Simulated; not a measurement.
# Is ZrWN2 (ZrN-WN rocksalt ordered along 111) a stable metal?

The plan: relax ZrWN2 (ZrN-WN rocksalt ordered along 111), check its phonons, and, if the lattice is stable, compute its Eliashberg function and ρ(T).

Main program and level: unnamed code; DFT LDA, scalar-relativistic, plane waves, PAW.

The structure was built from a prototype and need not be the compound's stable phase.

## 1. Set-up

The structure is trigonal, space group R-3m (No. 166). Conventional cell: a = 3.140 Å, b = 3.140 Å, c = 15.381 Å, α = 90.00°, β = 90.00°, γ = 120.00°. Nearest to Zr lie 6 N at 2.22 Å. Nearest to W lie 6 N at 2.22 Å. Nearest to N lie 3 W at 2.22 Å and 3 Zr at 2.22 Å. Farther neighbours and most contacts between anions are not listed.

## 2. Rough relaxation

Large forces or a large pressure at the start call for a first relaxation with loose thresholds.

Contents of input.yaml:

```yaml
crystal:
  lattice:
    - [4.44, 2.22, 2.22]
    - [2.22, 4.44, 2.22]
    - [2.22, 2.22, 4.44]
  atoms:
    - { symbol: Zr, position: [0.0, 0.0, 0.0] }
    - { symbol: W, position: [0.5, 0.5, 0.5] }
    - { symbol: "N", position: [0.25, 0.25, 0.25] }
    - { symbol: "N", position: [0.75, 0.75, 0.75] }
kpoints:
  mp_grid: { grid: [9, 9, 9] }
hamiltonian:
  xc: lda
scf:
  occupations: { method: gaussian, width: 0.1 }
output:
  forces: true
  stress: true
  eigenvalues: true
relax:
  adjacent_minimum: "off"
  f_tol: 0.05
  max_steps: 80
  cell: { stress_tol: 0.5 }
```

Started as:

```console
$ dft run input.yaml --threads 4 --pin off --max-ram 16384MiB --backend cpu --events-out ev --progress --plain --runs-dir out
```

Numbers of over 12 decimals in the logs are rounded to 6 here.

What it wrote:

```text
The last accepted step is kept in <dir> (removed where the run ends without a failure and the disk answers)
basis.fft_grid_basis auto: the FFT boxes are laid along the combinations [[1, 0, -1], [0, 1, -1], [0, 0, 1]] of the cell's own vectors, 3.140, 3.140 and 5.438 Å long. The dense box has 24×24×40 points. Along the cell's own vectors, as sized, it would have 40×40×40, 2.78 times as many. Of the 12 symmetry operations that the crystal satisfies within crystal.symmetry.tolerance (time reversal apart; of a slab, those that [...]
Engine: dft, aarch64-unknown-linux-gnu
Pseudopotentials: kind: paw
Pseudopotential: Zr, paw, valence charge 12, recommended cutoff 420 eV (normal), Zr.paw
Pseudopotential: W, paw, valence charge 14, recommended cutoff 420 eV (normal), W.paw
Pseudopotential: N, paw, valence charge 5, recommended cutoff 420 eV (normal), N.paw
Functional definition: SPW92
  exchange = slater_x
  correlation = pw_c
Crystal: 4 atoms, lattice volume = 43.764 Å³
Basis set: ecut = 420 eV, 845 PW (Γ), FFT grids on a1−a3, a2−a3, a3
Bands: 22, of which v1, the nominal top of the filled ones, is band 18 counted from 1 (17 counted from 0)
Symmetry: 12 space group operations
Space group: R-3m (ITA 166), of the structure as read, at distance tolerance 3.5e-5 Å
k-points: 85 of 729
Non-local potential: Zr, projectors of the file, l = 0: 3, l = 1: 2, l = 2: 2, l = 3: 2
Non-local potential: W, projectors of the file, l = 0: 3, l = 1: 2, l = 2: 2, l = 3: 1
Non-local potential: N, projectors of the file, l = 0: 2, l = 1: 2, l = 2: 1
PAW form: soft (Blöchl's): semilocal exchange-correlation on the pseudo side does not see the compensation charge
PAW frozen core: Zr, regenerated for the run's functional, and the local potential with it (the file was generated under x = pbe(κ = 0.804, μ = 0.219515), c = pbe(β = 0.066725))
PAW frozen core: W, regenerated for the run's functional, and the local potential with it (the file was generated under x = pbe(κ = 0.804, μ = 0.219515), c = pbe(β = 0.066725))
PAW frozen core: N, regenerated for the run's functional, and the local potential with it (the file was generated under x = pbe(κ = 0.804, μ = 0.219515), c = pbe(β = 0.066725))
PAW one-centre angular grid: Zr, 590 points (default); XC on 64 Gauss nodes
PAW one-centre angular grid: W, 590 points (default); XC on 64 Gauss nodes
PAW one-centre angular grid: N, 110 points (default); XC on 64 Gauss nodes
Initial density: superposition of atomic densities (neutral atoms: chi_scale 0, normalization atom), corrected by the library's trained network
Initial wavefunctions: pseudopotential atomic-orbital guess
Functional: x = slater, c = lda
SCF iter   1: F=—  HF=-14959.152434 eV  |F-HF|=—  |Δ(HF+E_count)|=         —  Δρ=1.12e-2  dr2=7.67e-2  ethr=1.77e-3  ⟨swp⟩=5.1  Hψ=8473  notcnv=0
preconditioner: auto → Kerker (q_TF=auto, 2.641 Å⁻¹)  [metal: Δε(μ)=0.006 eV  Ē_g=13.751 eV  σ=0.100 eV  W_gap=0.03  n_scr=16 (ndim 8)  ℏωp=28.6 eV  f_vac=0.000  D(μ)=1.79/eV (n_scr^D=16)]
SCF iter   2: F=—  HF=-14959.141593 eV  |F-HF|=—  |Δ(HF+E_count)|=   1.08e-2  Δρ=5.04e-3  dr2=1.64e-2  ethr=2.13e-4  ⟨swp⟩=1.0  Hψ=2550  notcnv=0
SCF iter   3: F=—  HF=-14959.138822 eV  |F-HF|=—  |Δ(HF+E_count)|=   2.77e-3  Δρ=1.03e-3  dr2=7.37e-4  ethr=4.55e-5  ⟨swp⟩=2.1  Hψ=2258  notcnv=0
SCF iter   4: F=—  HF=-14959.138663 eV  |F-HF|=—  |Δ(HF+E_count)|=   1.59e-4  Δρ=1.94e-4  dr2=1.63e-5  ethr=2.05e-6  ⟨swp⟩=2.1  Hψ=2392  notcnv=0
SCF iter   5: F=—  HF=-14959.138658 eV  |F-HF|=—  |Δ(HF+E_count)|=   4.67e-6  Δρ=3.93e-5  dr2=8.84e-7  ethr=4.54e-8  ⟨swp⟩=2.0  Hψ=2632  notcnv=0
SCF iter   6: F=-14959.138658 eV  HF=-14959.138658 eV  |F-HF|=9.12e-9  |Δ(HF+E_count)|=   2.27e-7  Δρ=8.04e-6  dr2=2.26e-8  ethr=2.78e-10  ⟨swp⟩=6.2  Hψ=8661  notcnv=0
SCF 1 converged in 6 iterations: F = -14959.138658 eV  dr2 = 2.26e-8
  greatest PAW one-centre occupation: 1.000 electrons in one spin orbital (limit 2), on the W atom at site 1 (counted from 0), in its partial waves of l = 0
relax step   1: F+E_penalty+E_count = -14959.13865773 eV  Δ(F+E_penalty+E_count) = +0.000e0 eV  max|allowed force component| = 5.466e-1 eV/Å  Δτ_max = 0.0000 Å  P = -10.973 GPa  Ω = 43.764 Å³  (6 SCF iters, dr2 threshold 1.00e-7 eV, accepted)
Crystal: 4 atoms, lattice volume = 41.562 Å³
Basis set: ecut = 420 eV, 809 PW (Γ), FFT grids on a1−a3, a2−a3, a3
Initial density: handed on by an earlier stage of this run
Initial wavefunctions: those handed on with the density
iter 1 solved again at ethr=5.95e-4 eV; its pass at ethr=3.10e-3 eV (dr2=2.14e-1 eV) is discarded
SCF iter   1: F=—  HF=-14959.285954 eV  |F-HF|=—  |Δ(HF+E_count)|=         —  Δρ=1.74e-2  dr2=2.16e-1  ethr=5.95e-4  ⟨swp⟩=1.0  Hψ=12570  notcnv=0
preconditioner: auto → Kerker (q_TF=auto, 2.664 Å⁻¹)  [metal: Δε(μ)=0.058 eV  Ē_g=14.198 eV  σ=0.100 eV  W_gap=0.30  n_scr=16 (ndim 8)  ℏωp=29.4 eV  f_vac=0.000  D(μ)=1.45/eV (n_scr^D=14)]
SCF iter   2: F=—  HF=-14959.250395 eV  |F-HF|=—  |Δ(HF+E_count)|=   3.56e-2  Δρ=4.73e-3  dr2=1.32e-2  ethr=5.95e-4  ⟨swp⟩=2.0  Hψ=2790  notcnv=0
SCF iter   3: F=—  HF=-14959.247793 eV  |F-HF|=—  |Δ(HF+E_count)|=   2.60e-3  Δρ=2.55e-3  dr2=3.80e-3  ethr=3.67e-5  ⟨swp⟩=1.6  Hψ=2098  notcnv=0
SCF iter   4: F=—  HF=-14959.246632 eV  |F-HF|=—  |Δ(HF+E_count)|=   1.16e-3  Δρ=7.02e-4  dr2=3.49e-4  ethr=1.06e-5  ⟨swp⟩=2.0  Hψ=2564  notcnv=0
SCF iter   5: F=—  HF=-14959.246562 eV  |F-HF|=—  |Δ(HF+E_count)|=   6.97e-5  Δρ=2.45e-4  dr2=2.63e-5  ethr=9.71e-7  ⟨swp⟩=2.0  Hψ=2613  notcnv=0
SCF iter   6: F=—  HF=-14959.246556 eV  |F-HF|=—  |Δ(HF+E_count)|=   6.23e-6  Δρ=4.52e-5  dr2=8.38e-7  ethr=7.29e-8  ⟨swp⟩=2.0  Hψ=2568  notcnv=0
SCF iter   7: F=-14959.246556 eV  HF=-14959.246556 eV  |F-HF|=1.59e-8  |Δ(HF+E_count)|=   1.48e-7  Δρ=7.49e-6  dr2=2.70e-8  ethr=1.11e-9  ⟨swp⟩=6.0  Hψ=7926  notcnv=0
SCF 2 converged in 7 iterations: F = -14959.246556 eV  dr2 = 2.70e-8
relax step   2: F+E_penalty+E_count = -14959.24655568 eV  Δ(F+E_penalty+E_count) = -1.079e-1 eV  max|allowed force component| = 1.186e-1 eV/Å  Δτ_max = 0.0477 Å  P = +6.097 GPa  Ω = 41.562 Å³  energy of the carried Pulay correction = +8.155e-3 eV  (7 SCF iters, dr2 threshold 4.00e-7 eV, accepted)
Crystal: 4 atoms, lattice volume = 42.191 Å³
Basis set: ecut = 420 eV, 821 PW (Γ), FFT grids on a1−a3, a2−a3, a3
iter 1 solved again at ethr=1.49e-5 eV; its pass at ethr=3.10e-3 eV (dr2=5.35e-3 eV) is discarded
SCF iter   1: F=—  HF=-14959.266685 eV  |F-HF|=—  |Δ(HF+E_count)|=         —  Δρ=3.40e-3  dr2=6.00e-3  ethr=1.49e-5  ⟨swp⟩=1.1  Hψ=11274  notcnv=0
preconditioner: auto → Kerker (q_TF=auto, 2.657 Å⁻¹)  [metal: Δε(μ)=0.021 eV  Ē_g=14.012 eV  σ=0.100 eV  W_gap=0.12  n_scr=16 (ndim 8)  ℏωp=29.1 eV  f_vac=0.000  D(μ)=1.55/eV (n_scr^D=16)]
SCF iter   2: F=—  HF=-14959.265436 eV  |F-HF|=—  |Δ(HF+E_count)|=   1.25e-3  Δρ=1.15e-3  dr2=5.97e-4  ethr=1.49e-5  ⟨swp⟩=2.0  Hψ=2683  notcnv=0
SCF iter   3: F=—  HF=-14959.265285 eV  |F-HF|=—  |Δ(HF+E_count)|=   1.51e-4  Δρ=5.96e-4  dr2=1.90e-4  ethr=1.66e-6  ⟨swp⟩=1.2  Hψ=1928  notcnv=0
SCF iter   4: F=—  HF=-14959.265222 eV  |F-HF|=—  |Δ(HF+E_count)|=   6.25e-5  Δρ=9.61e-5  dr2=2.37e-6  ethr=5.28e-7  ⟨swp⟩=2.1  Hψ=2665  notcnv=0
SCF iter   5: F=-14959.265222 eV  HF=-14959.265222 eV  |F-HF|=1.55e-7  |Δ(HF+E_count)|=   1.77e-7  Δρ=1.95e-5  dr2=2.23e-7  ethr=1.11e-9  ⟨swp⟩=6.4  Hψ=8941  notcnv=0
SCF 3 converged in 5 iterations: F = -14959.265222 eV  dr2 = 2.23e-7
relax step   3: F+E_penalty+E_count = -14959.26522184 eV  Δ(F+E_penalty+E_count) = -1.867e-2 eV  max|allowed force component| = 1.204e-1 eV/Å  Δτ_max = 0.0025 Å  P = +0.578 GPa  Ω = 42.191 Å³  energy of the carried Pulay correction = +5.784e-3 eV  (5 SCF iters, dr2 threshold 4.00e-7 eV, accepted)
[...]
relax step   4: F+E_penalty+E_count = -14959.26802601 eV  Δ(F+E_penalty+E_count) = -2.804e-3 eV  max|allowed force component| = 3.780e-2 eV/Å  Δτ_max = 0.0099 Å  P = -0.019 GPa  Ω = 42.264 Å³  energy of the carried Pulay correction = +5.510e-3 eV  (5 SCF iters, dr2 threshold 4.00e-7 eV, accepted)
Initial wavefunctions: pseudopotential atomic-orbital guess (no wavefunctions were taken with the density)
iter 1 solved again at ethr=6.21e-8 eV; its pass at ethr=3.10e-3 eV (dr2=2.24e-5 eV) is discarded
SCF iter   1: F=—  HF=-14959.263319 eV  |F-HF|=—  |Δ(HF+E_count)|=         —  Δρ=2.28e-4  dr2=3.94e-6  ethr=6.21e-8  ⟨swp⟩=3.0  Hψ=13548  notcnv=0
preconditioner: auto → Kerker (q_TF=auto, 2.656 Å⁻¹)  [metal: Δε(μ)=0.017 eV  Ē_g=14.001 eV  σ=0.100 eV  W_gap=0.10  n_scr=16 (ndim 8)  ℏωp=29.1 eV  f_vac=0.000  D(μ)=1.29/eV (n_scr^D=2)]
SCF iter   2: F=—  HF=-14959.263319 eV  |F-HF|=—  |Δ(HF+E_count)|=   5.47e-7  Δρ=1.15e-4  dr2=9.41e-7  ethr=1.09e-8  ⟨swp⟩=2.0  Hψ=2672  notcnv=0
SCF iter   3: F=—  HF=-14959.263320 eV  |F-HF|=—  |Δ(HF+E_count)|=   2.34e-7  Δρ=3.75e-5  dr2=1.17e-7  ethr=2.61e-9  ⟨swp⟩=1.1  Hψ=1895  notcnv=0
SCF iter   4: F=—  HF=-14959.263320 eV  |F-HF|=—  |Δ(HF+E_count)|=   1.97e-8  Δρ=3.28e-6  dr2=9.44e-9  ethr=3.25e-10  ⟨swp⟩=2.5  Hψ=2718  notcnv=0
SCF iter   5: F=-14959.263320 eV  HF=-14959.263320 eV  |F-HF|=5.78e-10  |Δ(HF+E_count)|=   1.97e-9  Δρ=1.34e-6  dr2=9.50e-10  ethr=1.11e-11  ⟨swp⟩=4.2  Hψ=6161  notcnv=0
SCF 5 converged in 5 iterations: F = -14959.263320 eV  dr2 = 9.50e-10
relax step   5: F+E_penalty+E_count = -14959.26331964 eV  Δ(F+E_penalty+E_count) = +4.706e-3 eV  max|allowed force component| = 3.816e-2 eV/Å  Δτ_max = 0.0000 Å  P = -0.179 GPa  Ω = 42.264 Å³  stress off target by 3.79e-1 GPa  SCF on the basis re-selected at this cell (its energy is not comparable with the rows above)  (5 SCF iters)
basis re-selected at this cell: Δ(F+E_penalty+E_count) = +4.706e-3 eV, ΔP = -0.161 GPa vs the last step (what re-selecting the basis moved, of the pressure what is left beyond the Pulay correction that the steps carried, after the strain that the cell walked since its last selection, with what the two solves' SCF thresholds leave and, on support functions, any second-order correction that the steps lacked; it is no measure of the basis error at this ecutwfc). The dense FFT grid was sized anew with the basis: this SCF ran on 24×24×36 points, the steps before it on 24×24×40, so part of this shift can come from that change (see relax.cell in the input reference). [rest of the remark cut]
SCF converged after 5 iterations
Free energy (F): -14959.263320 eV
Harris-Foulkes:  -14959.263320 eV  (|F-HF|=5.78e-10)
Internal energy: -14959.256851 eV  (E = F + TS)
E sigma→0 (E₀):  -14959.260085 eV
Entropy (-TS):   -0.006469 eV (-1.617 meV/atom)
Fermi energy:    21.011028 eV
--- Per-component energies (eV) ---
  E_band       = -50.381570
  E_kinetic    = 1058.828870
  E_local      = -1297.000815  (includes V_loc(G=0)·N_el)
  E_nonlocal   = 181.906114
  E_hartree    = 423.847434
  E_xc         = -549.636679
  E_vxc        = -588.328687  (∫ρ·V_xc dr)
  E_paw        = -11394.746664  (= ΣΔE_a)
  E_vpaw       = -253.481836  (= ΣTr[D̂ρ^β])
  E_aug_tail   = 0.000142  (compensation charges beyond the density's cutoff)
  E_ewald      = -3383.268895
  E_core_change = 0.813642  (= ΣΔE_core)
  E_smearing   = -0.006469  (= −TS)
  E_closure    = -0.000000  (closes the sum)
  Σ components = -14959.263320   (vs F -14959.263320, Δ=0.00e0)
--- Forces (eV/Å), atoms counted from 1 ---
  atom   1  Zr    -0.00000000    -0.00000000    -0.00000000
  atom   2  W      0.00000000    -0.00000000    -0.00000000
  atom   3  N     -0.03815726    -0.03815726    -0.03815726
  atom   4  N      0.03815726     0.03815726     0.03815726
  max |Σ_I F_I| component: 6.94e-18 eV/Å
--- Stress (GPa, compression-positive) ---
       -0.179491      -0.099723      -0.099723
       -0.099723      -0.179491      -0.099723
       -0.099723      -0.099723      -0.179491
  P = ⅓ Tr σ = -0.1795 GPa (-1.795 kbar)
--- Band table (eV; the first three rows and the last of 85) ---
  k-point 0: bands = [... 14 lower, 17.4716, 17.5992, 18.7400, 18.7400, 19.1710, 21.1614, 21.1614, 22.9596]
  k-point 1: bands = [... 14 lower, 16.8339, 16.9073, 18.8018, 19.5042, 19.8183, 21.5368, 22.0972, 22.8112]
  k-point 2: bands = [... 14 lower, 15.9782, 16.0365, 18.6229, 20.6105, 21.0185, 21.5194, 22.4996, 22.7943]
  k-point 84: bands = [... 14 lower, 15.4267, 15.6818, 18.7814, 19.8041, 20.2913, 21.7552, 22.1045, 22.3894]
--- Relaxed structure (4 steps of the walk, 4 accepted, 1 SCFs on fresh bases) ---
  F+E_penalty+E_count = -14959.26331964 eV   max|allowed force component| = 3.816e-2 eV/Å   (the final SCF, on the basis selected at the relaxed cell)
  cell:  # Å, volume = 42.2643 Å³
    - [4.365127, 2.158878, 2.158878]
    - [2.158878, 4.365127, 2.158878]
    - [2.158878, 2.158878, 4.365127]
  atoms:
    - { symbol: Zr, position: [2.380849365255346e-19, 1.6482803297921404e-19, -6.165789381815086e-19] }
    - { symbol: W, position: [0.5, 0.5, 0.500000] }
    - { symbol: N, position: [0.246087, 0.246087, 0.246087] }
    - { symbol: N, position: [0.753913, 0.753913, 0.753913] }
```

The job ended after 8.6 s (4 threads of Arm Neoverse V1, shared host; peak memory 0.41 GiB).

Step by step:

| step | energy less that of the first step (eV) | largest force component (eV/Å) | pressure (GPa) | volume (Å³) |
| --- | --- | --- | --- | --- |
| 1 | 0.0000 | 0.5466 | -10.97 | 43.76 |
| 2 | -0.1079 | 0.1186 | 6.10 | 41.56 |
| 3 | -0.1266 | 0.1205 | 0.58 | 42.19 |
| 4 | -0.1294 | 0.0378 | -0.02 | 42.26 |
| 5* | -0.1247 | 0.0382 | -0.18 | 42.26 |

Relaxation steps marked * repeat the geometry before them on a plane-wave basis chosen anew for their cell, so energy and pressure can jump there.

The run keeps the 12 symmetry operations that it works with, so distortions that break them were not tested.

| conventional cell, symmetrised | before | after | change |
| --- | --- | --- | --- |
| a (Å) | 3.140 | 3.120 | -0.6 % |
| b (Å) | 3.140 | 3.120 | -0.6 % |
| c (Å) | 15.381 | 15.039 | -2.2 % |
| volume (Å³/atom) | 10.94 | 10.57 | -3.4 % |

The atoms that moved most (Å, as changes of fractional coordinates times the final cell):

| atom | dx | dy | dz | length |
| --- | --- | --- | --- | --- |
| N3 | -0.034 | -0.034 | -0.034 | 0.059 |
| N4 | 0.034 | 0.034 | 0.034 | 0.059 |

The relaxed structure:

```cif
data_structure
_symmetry_space_group_name_H-M 'P 1'
_symmetry_Int_Tables_number 1
_cell_length_a 5.3269
_cell_length_b 5.3269
_cell_length_c 5.3269
_cell_angle_alpha 34.059
_cell_angle_beta 34.059
_cell_angle_gamma 34.059
_cell_volume 42.26
loop_
_atom_site_label
_atom_site_type_symbol
_atom_site_fract_x
_atom_site_fract_y
_atom_site_fract_z
_atom_site_occupancy
Zr1 Zr 0.00000 0.00000 0.00000 1
W2 W 0.50000 0.50000 0.50000 1
N3 N 0.24609 0.24609 0.24609 1
N4 N 0.75391 0.75391 0.75391 1
```

Numbers from this step:

```
pressure          : -0.1795 GPa
volume per atom   : 10.57 Å³
metallic on mesh  : yes
gap on the k-mesh : 0 eV
```

The largest force is now 0.038 eV/Å and the largest stress component 0.18 GPa.

## 3. Relaxation

The structure is brought to rest under this functional.

Contents of input.yaml:

```yaml
crystal:
  lattice:
    - [4.3651272756, 2.1588778019, 2.1588778019]
    - [2.1588778019, 4.3651272756, 2.1588778019]
    - [2.1588778019, 2.1588778019, 4.3651272756]
  atoms:
    - { symbol: Zr, position: [0.0, 0.0, 0.0] }
    - { symbol: W, position: [0.5, 0.5, 0.5] }
    - { symbol: "N", position: [0.2460866082, 0.2460866082, 0.2460866082] }
    - { symbol: "N", position: [0.7539133918, 0.7539133918, 0.7539133918] }
kpoints:
  mp_grid: { grid: [12, 12, 12] }
hamiltonian:
  xc: lda
scf:
  occupations: { method: gaussian, width: 0.1 }
output:
  forces: true
  stress: true
  eigenvalues: true
relax:
  adjacent_minimum: "off"
  f_tol: 0.005
  max_steps: 80
  cell: { stress_tol: 0.05 }
```

What it wrote:

```text
[the first part of the log is left out]
  E_aug_tail   = 0.000140  (compensation charges beyond the density's cutoff)
  E_ewald      = -3383.419600
  E_core_change = 0.813642  (= ΣΔE_core)
  E_smearing   = -0.008741  (= −TS)
  E_closure    = 0.000000  (closes the sum)
  Σ components = -14959.257435   (vs F -14959.257435, Δ=0.00e0)
--- Forces (eV/Å), atoms counted from 1 ---
  atom   1  Zr    -0.00000000     0.00000000    -0.00000000
  atom   2  W      0.00000000     0.00000000     0.00000000
[...]
P = ⅓ Tr σ = -0.0199 GPa (-0.199 kbar)
--- Band table (eV; the first three rows and the last of 189) ---
[...]
--- Relaxed structure (3 steps of the walk, 3 accepted, 1 SCFs on fresh bases) ---
[...]
cell:  # Å, volume = 42.2567 Å³
    - [4.360425, 2.152032, 2.152032]
    - [2.152032, 4.360425, 2.152032]
    - [2.152032, 2.152032, 4.360425]
  atoms:
    - { symbol: Zr, position: [0, 0, 0] }
    - { symbol: W, position: [0.500000, 0.500000, 0.5] }
    - { symbol: N, position: [0.246013, 0.246013, 0.246013] }
    - { symbol: N, position: [0.753987, 0.753987, 0.753987] }
```

Wall time 14 s (4 threads); peak memory 0.48 GiB; 47 s of CPU time.

The steps of the relaxation:

| step | energy less that of the first step (eV) | largest force component (eV/Å) | pressure (GPa) | volume (Å³) |
| --- | --- | --- | --- | --- |
| 1 | 0.0000 | 0.0142 | -0.10 | 42.26 |
| 2 | -0.0002 | 0.0008 | 0.08 | 42.25 |
| 3 | -0.0002 | 0.0016 | -0.02 | 42.26 |
| 4 | -0.0002 | 0.0016 | -0.02 | 42.26 |

The log counts 1 steps on a newly chosen plane-wave basis, not all of them marked here; energy and pressure can jump at such steps.

| conventional cell, symmetrised | before | after | change |
| --- | --- | --- | --- |
| a (Å) | 3.120 | 3.123 | +0.1 % |
| b (Å) | 3.120 | 3.123 | +0.1 % |
| c (Å) | 15.039 | 15.007 | -0.2 % |
| volume (Å³/atom) | 10.57 | 10.56 | -0.0 % |

The relaxed structure:

```xyz
4
Lattice="4.3604 2.1520 2.1520 2.1520 4.3604 2.1520 2.1520 2.1520 4.3604" Properties=species:S:1:pos:R:3 pbc="T T T"
Zr    0.0000    0.0000    0.0000
W     4.3322    4.3322    4.3322
N     2.1316    2.1316    2.1316
N     6.5329    6.5329    6.5329
```

This step gave:

```yaml
pressure: -0.01986 GPa
volume_per_atom: 10.56 Å³
```

The largest force is now 0.0016 eV/Å and the largest stress component 0.020 GPa.

## 4. Tight relaxation

Residual forces and stress shift phonon frequencies, so the cell is relaxed again, with tight thresholds and the mesh and smearing of this input.

Contents of input.yaml:

```yaml
crystal:
  lattice:
    - [4.3604252621, 2.1520323249, 2.1520323249]
    - [2.1520323249, 4.3604252621, 2.1520323249]
    - [2.1520323249, 2.1520323249, 4.3604252621]
  atoms:
    - { symbol: Zr, position: [0.0, 0.0, 0.0] }
    - { symbol: W, position: [0.5, 0.5, 0.5] }
    - { symbol: "N", position: [0.2460125333, 0.2460125333, 0.2460125333] }
    - { symbol: "N", position: [0.7539874667, 0.7539874667, 0.7539874667] }
kpoints:
  mp_grid: { grid: [12, 12, 12] }
hamiltonian:
  xc: lda
scf:
  occupations: { method: methfessel_paxton, width: 0.2 }
output:
  forces: true
  stress: true
  eigenvalues: true
relax:
  adjacent_minimum: "off"
  f_tol: 0.001
  max_steps: 60
  cell: { stress_tol: 0.01 }
```

What it wrote:

```text
[the first part of the log is left out]
  E_aug_tail   = 0.000131  (compensation charges beyond the density's cutoff)
  E_ewald      = -3383.605983
  E_core_change = 0.813642  (= ΣΔE_core)
  E_smearing   = 0.000559  (= −TS)
  E_closure    = -0.000000  (closes the sum)
  Σ components = -14959.253227   (vs F -14959.253227, Δ=0.00e0)
--- Forces (eV/Å), atoms counted from 1 ---
  atom   1  Zr     0.00000000     0.00000000    -0.00000000
  atom   2  W      0.00000000    -0.00000000     0.00000000
[...]
P = ⅓ Tr σ = -0.0012 GPa (-0.012 kbar)
--- Band table (eV; the first three rows and the last of 189) ---
[...]
--- Relaxed structure (4 steps of the walk, 4 accepted, 2 SCFs on fresh bases) ---
[...]
cell:  # Å, volume = 42.2518 Å³
    - [4.359403, 2.150659, 2.150659]
    - [2.150659, 4.359403, 2.150659]
    - [2.150659, 2.150659, 4.359403]
  atoms:
    - { symbol: Zr, position: [0, 0, 0] }
    - { symbol: W, position: [0.500000, 0.500000, 0.500000] }
    - { symbol: N, position: [0.246033, 0.246033, 0.246033] }
    - { symbol: N, position: [0.753967, 0.753967, 0.753967] }
```

Wall time 17 s (4 threads); peak memory 0.48 GiB.

Little changed from the start: no atom moved by 0.005 Å and no cell edge by 0.1 %.

Numbers from this step:

```
pressure : -0.001171 GPa
```

The largest force is now 3.2e-4 eV/Å and the largest stress component 0.0012 GPa, small enough for phonons.

(Continued in part 2 of 3.)

[Logs are printed without paths, hosts, clocks, repeated set-up lines and the standing remarks that a program may print on its own settings, such as how far it seeks lower states.]

[Hosts, paths, dates, database ids (printed as entryN), source tags and the programs' standing remarks are cut or masked in the printed files.]
